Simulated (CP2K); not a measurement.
# Core excitations of 2-acetylfuran

Wanted: line positions and strengths at the C K edge of 2-acetylfuran.

Main program and level: CP2K 2026.2; linear-response TDDFT with core-valence separation, all-electron GAPW.

### 1. Starting point

Bond lengths: C1–C2 1.509 Å, C2–O3 1.232 Å, C2–C4 1.447 Å, C4–C5 1.382 Å, C5–C6 1.415 Å, C6–C7 1.374 Å, C4–O8 1.369 Å, C7–O8 1.358 Å, C1–H9 1.094 Å, C1–H10 1.093 Å, C1–H11 1.093 Å, C5–H12 1.082 Å, C6–H13 1.081 Å, C7–H14 1.081 Å. Angles: C1–C2–O3 120.4°, C1–C2–C4 116.7°, O3–C2–C4 122.9°, C2–C1–H9 109.5°, C2–C1–H10 110.0°, C2–C1–H11 110.0°, H9–C1–H10 108.5°, H9–C1–H11 108.5°, H10–C1–H11 110.2°, C2–C4–C5 131.0°, C2–C4–O8 119.7°, C5–C4–O8 109.4°, C4–C5–C6 106.8°, C4–C5–H12 125.4°.

### 2. Relaxing the start structure

The start structure is a rough guess, built from the bonding pattern.

File run.inp:

```
&GLOBAL
  PROJECT mol
  RUN_TYPE GEO_OPT
  PRINT_LEVEL LOW
  PREFERRED_DIAG_LIBRARY SCALAPACK
&END GLOBAL
&MOTION
  &GEO_OPT
    OPTIMIZER BFGS
    MAX_ITER 60
    MAX_FORCE 6.0E-4
    MAX_DR 6.0E-3
    RMS_DR 3.0E-3
  &END GEO_OPT
&END MOTION
&FORCE_EVAL
  &DFT
    BASIS_SET_FILE_NAME BASIS_MOLOPT_UZH
    POTENTIAL_FILE_NAME POTENTIAL_UZH
    CHARGE 0
    &MGRID
      CUTOFF 320
      REL_CUTOFF 40
    &END MGRID
    &SCF
      EPS_SCF 1.0E-6
      MAX_SCF 60
    &END SCF
    &XC
      &XC_FUNCTIONAL PBE
      &END XC_FUNCTIONAL
    &END XC
  &END DFT
  &SUBSYS
    &CELL
      ABC 14 14 14
      PERIODIC XYZ
    &END CELL
    &TOPOLOGY
      &CENTER_COORDINATES
      &END CENTER_COORDINATES
    &END TOPOLOGY
    &COORD
      C    -2.279300    0.502500   -0.051300
      C    -1.304100   -0.646300   -0.124800
      O    -1.710300   -1.801000   -0.261100
      C     0.100400   -0.312600   -0.027400
      C     1.226400   -1.113900   -0.058600
      C     2.342500   -0.254700    0.079500
      C     1.833300    1.017500    0.186500
      O     0.477200    0.994700    0.123100
      H    -3.301100    0.120900   -0.136300
      H    -2.099900    1.199300   -0.874600
      H    -2.180200    1.017100    0.908400
      H     1.227100   -2.190300   -0.168500
      H     3.388200   -0.528300    0.098700
      H     2.279900    1.995100    0.306500
    &END COORD
    &KIND C
      BASIS_SET TZV2P-MOLOPT-PBE-GTH-q4
      POTENTIAL GTH-PBE-q4
    &END KIND
    &KIND O
      BASIS_SET TZV2P-MOLOPT-PBE-GTH-q6
      POTENTIAL GTH-PBE-q6
    &END KIND
    &KIND H
      BASIS_SET TZV2P-MOLOPT-PBE-GTH-q1
      POTENTIAL GTH-PBE-q1
    &END KIND
  &END SUBSYS
&END FORCE_EVAL
```

Started as:

```console
> OMP_NUM_THREADS=2 cp2k.psmp -i run.inp -o run.out
```

Numbers of over 12 decimals in the logs are rounded to 6 here.

The program printed:

```text
 [... set-up and first SCF ...]
    20 DIIS/Diag.  0.60E-06    1.9     0.00000063       -69.7129819039 -1.56E-13
  *** SCF run converged in    20 steps ***
  Electronic density on regular grids:        -41.9999999980        0.0000000020
  Core density on regular grids:               41.9999999974       -0.0000000026
  Total charge density on r-space grids:       -0.0000000007
  Total charge density g-space grids:          -0.0000000007
  Overlap energy of the core charge distribution:               3.23151e-06
[...]
Total charge density on r-space grids:        0.0000000396
  Total charge density g-space grids:           0.0000000396
  Overlap energy of the core charge distribution:               3.04518e-06
  Self energy of the core charge distribution:               -171.511454
  Core Hamiltonian energy:                                     51.604385
  Hartree energy:                                              69.730698
  Exchange-correlation energy:                                -19.538716
  Total energy:                                               -69.715084
 ENERGY| Total FORCE_EVAL ( QS ) energy [hartree]            -69.715084
```

Wall time 10 min (2 threads of Arm Neoverse V1, shared host); peak memory 1.5 GiB; 17 min of CPU time.

The optimisation converged. Bond lengths (Å): C1–C2 1.514, C2–O3 1.235, C2–C4 1.466, C4–C5 1.377, C4–O8 1.388, C5–C6 1.422, C6–C7 1.372, C7–O8 1.365, C–H 1.084 to 1.100.

### 3. C K edge, PBEh(45%), aug-cc-pVDZ

One atom of each bonding pattern is excited: C1 (bonded to C and 3 H), C2 (bonded to 2 C and O), C4 (bonded to 2 C and O), C5 (bonded to 2 C and H), C6 (bonded to 2 C and H) and C7 (bonded to C, O and H).

File run.inp:

```
&GLOBAL
  PROJECT mol
  RUN_TYPE ENERGY
  PRINT_LEVEL LOW
  PREFERRED_DIAG_LIBRARY SCALAPACK
&END GLOBAL
&FORCE_EVAL
  &DFT
    BASIS_SET_FILE_NAME EMSL_BASIS_SETS
    POTENTIAL_FILE_NAME POTENTIAL
    AUTO_BASIS RI_XAS MEDIUM
    CHARGE 0
    &MGRID
      CUTOFF 300
      REL_CUTOFF 50
      NGRIDS 5
    &END MGRID
    &QS
      METHOD GAPW
    &END QS
    &POISSON
      PERIODIC NONE
      PSOLVER WAVELET
    &END POISSON
    &SCF
      SCF_GUESS ATOMIC
      EPS_SCF 1.0E-07
      MAX_SCF 60
    &END SCF
    &XC
      &XC_FUNCTIONAL
        &HYB_GGA_XC_PBEH
          _BETA 0.45
        &END HYB_GGA_XC_PBEH
      &END XC_FUNCTIONAL
      &HF
        FRACTION 0.45
        &MEMORY
          MAX_MEMORY 4800
        &END MEMORY
      &END HF
    &END XC
    &XAS_TDP
      &DONOR_STATES
        DEFINE_EXCITED BY_INDEX
        ATOM_LIST 1 2 4 5 6 7
        STATE_TYPES 1s 1s 1s 1s 1s 1s
        N_SEARCH 8
        LOCALIZE
      &END DONOR_STATES
      TAMM_DANCOFF T
      N_EXCITED 30
      GRID C 150 200
      &KERNEL
        RI_REGION 3
        &XC_FUNCTIONAL
          &HYB_GGA_XC_PBEH
            _BETA 0.45
          &END HYB_GGA_XC_PBEH
        &END XC_FUNCTIONAL
        &EXACT_EXCHANGE
          FRACTION 0.45
        &END EXACT_EXCHANGE
      &END KERNEL
    &END XAS_TDP
    &LOCALIZE
    &END LOCALIZE
  &END DFT
  &SUBSYS
    &CELL
      ABC 15 15 15
      PERIODIC NONE
    &END CELL
    &TOPOLOGY
      &CENTER_COORDINATES
      &END CENTER_COORDINATES
    &END TOPOLOGY
    &COORD
      C    -2.301805    0.527718   -0.056369
      C    -1.329086   -0.630911   -0.117106
      O    -1.696622   -1.804138   -0.236360
      C     0.102472   -0.326575   -0.027335
      C     1.217847   -1.133798   -0.051462
      C     2.348410   -0.281257    0.079595
      C     1.857548    0.996575    0.177219
      O     0.493559    0.997189    0.113883
      H    -3.322522    0.143954   -0.143806
      H    -2.099247    1.246208   -0.863520
      H    -2.187369    1.077600    0.888944
      H     1.199737   -2.212818   -0.152968
      H     3.393852   -0.568612    0.099988
      H     2.323225    1.968865    0.289296
    &END COORD
    &KIND C
      BASIS_SET aug-cc-pVDZ
      POTENTIAL ALL
    &END KIND
    &KIND O
      BASIS_SET aug-cc-pVDZ
      POTENTIAL ALL
    &END KIND
    &KIND H
      BASIS_SET aug-cc-pVDZ
      POTENTIAL ALL
    &END KIND
  &END SUBSYS
&END FORCE_EVAL
```

The program printed:

```text
[banner, memory and clock lines left out]
 [... set-up lines ...]
 [... banner ...]
 TOTAL NUMBERS AND MAXIMUM NUMBERS
  Total number of            - Atomic kinds:                                   3
                             - Atoms:                                         14
                             - Shell sets:                                    94
                             - Shells:                                       102
                             - Primitive Cartesian functions:                178
                             - Cartesian basis functions:                    254
                             - Spherical basis functions:                    238
  Maximum angular momentum of the orbital basis functions:                     2
 SCF PARAMETERS         Density guess:                                    ATOMIC
                        max_scf:                                              60
                        max_scf_history:                                       0
                        max_diis:                                              4
                        eps_scf:                                        1.00E-07
                        eps_scf_history:                                0.00E+00
                        eps_diis:                                       1.00E-01
                        eps_eigval:                                     1.00E-05
                        level_shift [a.u.]:                             0.000000
                        Mixing method:                           DIRECT_P_MIXING
                        No outer SCF
 Extrapolation method: initial_guess
 Number of electrons:                                                         58
 Number of occupied orbitals:                                                 29
 Number of molecular orbitals:                                                29
 Number of orbital functions:                                                238
 Number of independent orbital functions:                                    238
 SCF WAVEFUNCTION OPTIMIZATION
  Step     Update method      Time    Convergence         Total energy    Change
     1 P_Mix/Diag. 0.40E+00   31.7     2.07096675      -384.6376350511 -3.85E+02
     2 P_Mix/Diag. 0.40E+00    6.0     1.10368039      -383.4192457425  1.22E+00
     3 P_Mix/Diag. 0.40E+00    5.9     0.62238246      -382.8671580527  5.52E-01
     4 P_Mix/Diag. 0.40E+00    5.8     0.35038987      -382.6037713063  2.63E-01
     5 P_Mix/Diag. 0.40E+00    5.8     0.19732766      -382.4710022928  1.33E-01
     6 P_Mix/Diag. 0.40E+00    5.9     0.11066558      -382.4007339673  7.03E-02
     7 P_Mix/Diag. 0.40E+00    6.0     0.06168523      -382.3620778509  3.87E-02
     8 DIIS/Diag.  0.20E-02    5.9     0.05504135      -382.3401995458  2.19E-02
     9 DIIS/Diag.  0.57E-03    5.8     0.00117604      -382.3094029655  3.08E-02
    10 DIIS/Diag.  0.96E-03    6.0     0.00200714      -382.3094012449  1.72E-06
    11 DIIS/Diag.  0.20E-03    6.0     0.00056223      -382.3094037734 -2.53E-06
    12 DIIS/Diag.  0.35E-04    6.0     0.00006507      -382.3094039074 -1.34E-07
    13 DIIS/Diag.  0.26E-04    6.0     0.00001340      -382.3094039091 -1.62E-09
    14 DIIS/Diag.  0.16E-04    6.0     0.00000582      -382.3094039093 -2.09E-10
    15 DIIS/Diag.  0.26E-05    6.1     0.00000330      -382.3094039094 -9.46E-11
    16 DIIS/Diag.  0.96E-06    6.1     0.00000116      -382.3094039094 -1.06E-11
    17 DIIS/Diag.  0.91E-06    6.0     0.00000080      -382.3094039094 -1.14E-13
    18 DIIS/Diag.  0.14E-06    6.0     0.00000023      -382.3094039094 -7.96E-13
    19 DIIS/Diag.  0.34E-06    6.1     0.00000014      -382.3094039094 -1.14E-13
    20 DIIS/Diag.  0.12E-06    6.0     0.00000007      -382.3094039094  4.55E-13
  *** SCF run converged in    20 steps ***
  Electronic density on regular grids:        -43.1254018077       14.8745981923
  Core density on regular grids:               58.0000000000       -0.0000000000
  Hard and soft densities (Lebedev):         -302.7292695648     -287.8546707009
  Total Rho_soft + Rho1_hard - Rho1_soft      -58.0000006716
  Total charge density (r-space):              -0.0000006716
  Total Rho_soft + Rho0_soft (g-space):        -0.0000007679
  Overlap energy of the core charge distribution:               1.11679e-05
  Self energy of the core charge distribution:               -328.959564
  Core Hamiltonian energy:                                    -54.258550
  Hartree energy:                                             117.126410
  Exchange-correlation energy:                                -11.962718
  Hartree-Fock Exchange energy:                               -22.324395
  GAPW| Exc from hard and soft atomic rho1:                   -17.206991
  GAPW| local Eh = 1 center integrals:                        -64.723606
  Total energy:                                              -382.309404
  !===========================================================================!
  !                              XAS TDP                                      !
  !    Starting TDDFPT driven X-rays absorption spectroscopy calculations     !
  !===========================================================================!
  # Create and initialize the XAS_TDP environment
 LOCALIZE| The spread relative to a set of orbitals is computed
[...]
# Diagonalize localized MOs wrt the KS matrix in the subspace of each excited
    atom for better donor state identification.
  # Assign the relevant subset of the    8  lowest energy MOs to excited atoms
                    Associated    Associated        Distance to   MO spread (Ang^2)
  Spin  MO index    atom index     atom kind    MO center (Ang)   -w_i ln(|z_ij|^2)
     1         3             2             C          7.756E-05           2.755E-02
     1         4             7             C          1.377E-04           2.756E-02
     1         5             4             C          1.289E-04           2.757E-02
     1         6             5             C          2.885E-05           2.757E-02
     1         7             6             C          2.426E-05           2.757E-02
     1         8             1             C          1.602E-05           2.757E-02
  # Integrating the xc kernel on the atomic grids ...
      Excited atom, natoms in RI_REGION:
                 1                    8
                 2                   10
                 4                   11
                 5                    9
                 6                    8
                 7                    7
  # Computing the RI 3-center Coulomb integrals ...
  # Computing the RI 3-center Exchange integrals for batch    1(/   3) of 2 atoms of kind: C
  # Start of calculations for donor state of type 1s for atom   5 of kind C
    The following localized MO(s) have been associated with the donor state(s)
    based on the overlap with the components of a minimal STO basis:
                                             Spin   MO index     overlap(sum)
                                                1          6          0.97497
    The next best overlap for spin 1 is 0.00000 for MO with index    1
    Mulliken population analysis retricted to the associated MO(s) yields:
                                                  Spin  MO index     charge
                                                     1         6      0.973
    Calculations done:
    First singlet XAS excitation energy (eV):                281.066399
  # Start of calculations for donor state of type 1s for atom   7 of kind C
    The following localized MO(s) have been associated with the donor state(s)
    based on the overlap with the components of a minimal STO basis:
                                             Spin   MO index     overlap(sum)
                                                1          4          0.98523
    The next best overlap for spin 1 is 0.00000 for MO with index    1
    Mulliken population analysis retricted to the associated MO(s) yields:
                                                  Spin  MO index     charge
                                                     1         4      0.984
    Calculations done:
    First singlet XAS excitation energy (eV):                282.402308
  # Computing the RI 3-center Exchange integrals for batch    2(/   3) of 2 atoms of kind: C
  # Start of calculations for donor state of type 1s for atom   4 of kind C
    The following localized MO(s) have been associated with the donor state(s)
    based on the overlap with the components of a minimal STO basis:
                                             Spin   MO index     overlap(sum)
                                                1          5          0.98556
    The next best overlap for spin 1 is 0.00000 for MO with index    1
    Mulliken population analysis retricted to the associated MO(s) yields:
                                                  Spin  MO index     charge
                                                     1         5      0.985
    Calculations done:
    First singlet XAS excitation energy (eV):                282.335990
  # Start of calculations for donor state of type 1s for atom   6 of kind C
    The following localized MO(s) have been associated with the donor state(s)
    based on the overlap with the components of a minimal STO basis:
                                             Spin   MO index     overlap(sum)
                                                1          7          0.97914
    The next best overlap for spin 1 is 0.00000 for MO with index    1
    Mulliken population analysis retricted to the associated MO(s) yields:
                                                  Spin  MO index     charge
                                                     1         7      0.978
    Calculations done:
    First singlet XAS excitation energy (eV):                282.047442
  # Computing the RI 3-center Exchange integrals for batch    3(/   3) of 2 atoms of kind: C
  # Start of calculations for donor state of type 1s for atom   1 of kind C
    The following localized MO(s) have been associated with the donor state(s)
    based on the overlap with the components of a minimal STO basis:
                                             Spin   MO index     overlap(sum)
                                                1          8          0.98965
    The next best overlap for spin 1 is 0.00000 for MO with index    1
    Mulliken population analysis retricted to the associated MO(s) yields:
                                                  Spin  MO index     charge
                                                     1         8      0.989
    Calculations done:
    First singlet XAS excitation energy (eV):                282.211166
  # Start of calculations for donor state of type 1s for atom   2 of kind C
    The following localized MO(s) have been associated with the donor state(s)
    based on the overlap with the components of a minimal STO basis:
                                             Spin   MO index     overlap(sum)
                                                1          3          0.98970
    The next best overlap for spin 1 is 0.00000 for MO with index    1
    Mulliken population analysis retricted to the associated MO(s) yields:
                                                  Spin  MO index     charge
                                                     1         3      0.989
    Calculations done:
    First singlet XAS excitation energy (eV):                281.917490
  !===========================================================================!
  !     End of TDDFPT driven X-rays absorption spectroscopy calculations      !
  !===========================================================================!
 ENERGY| Total FORCE_EVAL ( QS ) energy [hartree]           -382.309404
```

Run time: 3 min. Hardware: 2 threads; peak memory 3.3 GiB; 5.4 min of CPU time.

238 basis functions. The leading line of an atom is its first one with 35 % of the strongest within 2.5 eV of its lowest line over the strength cut. The first lines with a strength over 0.0015, states within 0.01 eV together:

| atom | energy (eV) | states | strength, one atom |
| --- | --- | --- | --- |
| C1 (bonded to C and 3 H) | 284.02 | 1 | 0.0053 |
|  | 284.66 | 1 | 0.0207 |
|  | 284.90 | 1 | 0.0204 |
|  | 285.38 | 1 | 0.0024 |
|  | 285.50 | 2 | 0.0030 |
|  | 285.81 | 1 | 0.0025 |
|  | 286.22 | 1 | 0.0019 |
| C2 (bonded to 2 C and O) | 281.92 | 1 | 0.0625 |
|  | 287.01 | 1 | 0.0105 |
|  | 288.12 | 1 | 0.0020 |
|  | 288.37 | 1 | 0.0021 |
|  | 288.56 | 1 | 0.0046 |
|  | 289.40 | 1 | 0.0028 |
|  | 289.47 | 1 | 0.0054 |
| C4 (bonded to 2 C and O) | 282.34 | 1 | 0.0295 |
|  | 285.39 | 1 | 0.0242 |
|  | 286.06 | 1 | 0.0147 |
|  | 286.67 | 1 | 0.0089 |
|  | 286.81 | 1 | 0.0274 |
|  | 287.07 | 1 | 0.0034 |
|  | 287.92 | 1 | 0.0038 |
| C5 (bonded to 2 C and H) | 281.07 | 1 | 0.0452 |
|  | 284.44 | 1 | 0.0067 |
|  | 284.87 | 1 | 0.0072 |
|  | 285.60 | 1 | 0.0042 |
|  | 286.07 | 1 | 0.0047 |
|  | 286.21 | 1 | 0.0038 |
|  | 286.24 | 1 | 0.0020 |
| C6 (bonded to 2 C and H) | 282.05 | 1 | 0.0389 |
|  | 282.99 | 1 | 0.0153 |
|  | 284.48 | 1 | 0.0104 |
|  | 285.46 | 1 | 0.0021 |
|  | 285.95 | 1 | 0.0015 |
|  | 286.14 | 1 | 0.0042 |
|  | 286.62 | 1 | 0.0025 |
| C7 (bonded to C, O and H) | 282.40 | 1 | 0.0523 |
|  | 285.80 | 1 | 0.0054 |
|  | 285.92 | 1 | 0.0161 |
|  | 286.69 | 1 | 0.0123 |
|  | 287.04 | 1 | 0.0024 |
|  | 287.39 | 2 | 0.0149 |
|  | 287.85 | 1 | 0.0016 |

On this uncorrected scale the thresholds (GW2X ionisation energy less its shift, from the run below) lie at C1 286.0, C2 288.7, C4 287.8, C5 286.6, C6 286.5 and C7 288.1 eV; lines above them are discretised continuum.

Broadened with Gaussians of full width 0.5 eV, alike atoms added (oscillator strength per eV; rows of zeros left out):

| E (eV) | sum | C1 | C2 | C4 |
| --- | --- | --- | --- | --- |
| 280.50 | 0.003 | 0.000 | 0.000 | 0.000 |
| 280.75 | 0.028 | 0.000 | 0.000 | 0.000 |
| 281.00 | 0.080 | 0.000 | 0.000 | 0.000 |
| 281.25 | 0.059 | 0.000 | 0.001 | 0.000 |
| 281.50 | 0.031 | 0.000 | 0.017 | 0.000 |
| 281.75 | 0.116 | 0.000 | 0.086 | 0.001 |
| 282.00 | 0.212 | 0.000 | 0.108 | 0.016 |
| 282.25 | 0.208 | 0.000 | 0.035 | 0.051 |
| 282.50 | 0.142 | 0.000 | 0.003 | 0.041 |
| 282.75 | 0.050 | 0.000 | 0.000 | 0.008 |
| 283.00 | 0.031 | 0.000 | 0.000 | 0.000 |
| 283.25 | 0.013 | 0.000 | 0.000 | 0.000 |
| 283.50 | 0.002 | 0.001 | 0.000 | 0.000 |
| 283.75 | 0.005 | 0.005 | 0.000 | 0.000 |
| 284.00 | 0.013 | 0.010 | 0.000 | 0.000 |
| 284.25 | 0.032 | 0.012 | 0.000 | 0.000 |
| 284.50 | 0.071 | 0.036 | 0.000 | 0.000 |
| 284.75 | 0.091 | 0.066 | 0.000 | 0.001 |
| 285.00 | 0.068 | 0.046 | 0.000 | 0.009 |
| 285.25 | 0.062 | 0.017 | 0.000 | 0.037 |
| 285.50 | 0.073 | 0.012 | 0.000 | 0.040 |
| 285.75 | 0.077 | 0.010 | 0.000 | 0.020 |
| 286.00 | 0.102 | 0.014 | 0.000 | 0.027 |
| 286.25 | 0.090 | 0.026 | 0.000 | 0.023 |
| 286.50 | 0.090 | 0.024 | 0.001 | 0.033 |
| 286.75 | 0.130 | 0.015 | 0.010 | 0.068 |
| 287.00 | 0.134 | 0.022 | 0.021 | 0.048 |
| 287.25 | 0.141 | 0.052 | 0.012 | 0.013 |
| 287.50 | 0.127 | 0.061 | 0.002 | 0.004 |
| 287.75 | 0.095 | 0.036 | 0.002 | 0.007 |
| 288.00 | 0.090 | 0.019 | 0.006 | 0.008 |
| 288.25 | 0.080 | 0.010 | 0.010 | 0.006 |
| 288.50 | 0.082 | 0.005 | 0.014 | 0.008 |
| 288.75 | 0.072 | 0.006 | 0.009 | 0.006 |
| 289.00 | 0.066 | 0.008 | 0.005 | 0.008 |
| 289.25 | 0.072 | 0.005 | 0.011 | 0.011 |

(Part 1 of 2 ends here.)

[Banner, clock and machine lines of the logs are left out without a mark of their own.]

[Logs are printed without paths, hosts, clocks, repeated set-up lines and the standing remarks that a program may print on its own settings, such as how far it seeks lower states.]

[Hosts, paths, dates, database ids (printed as entryN), source tags and the programs' standing remarks are cut or masked in the printed files.]
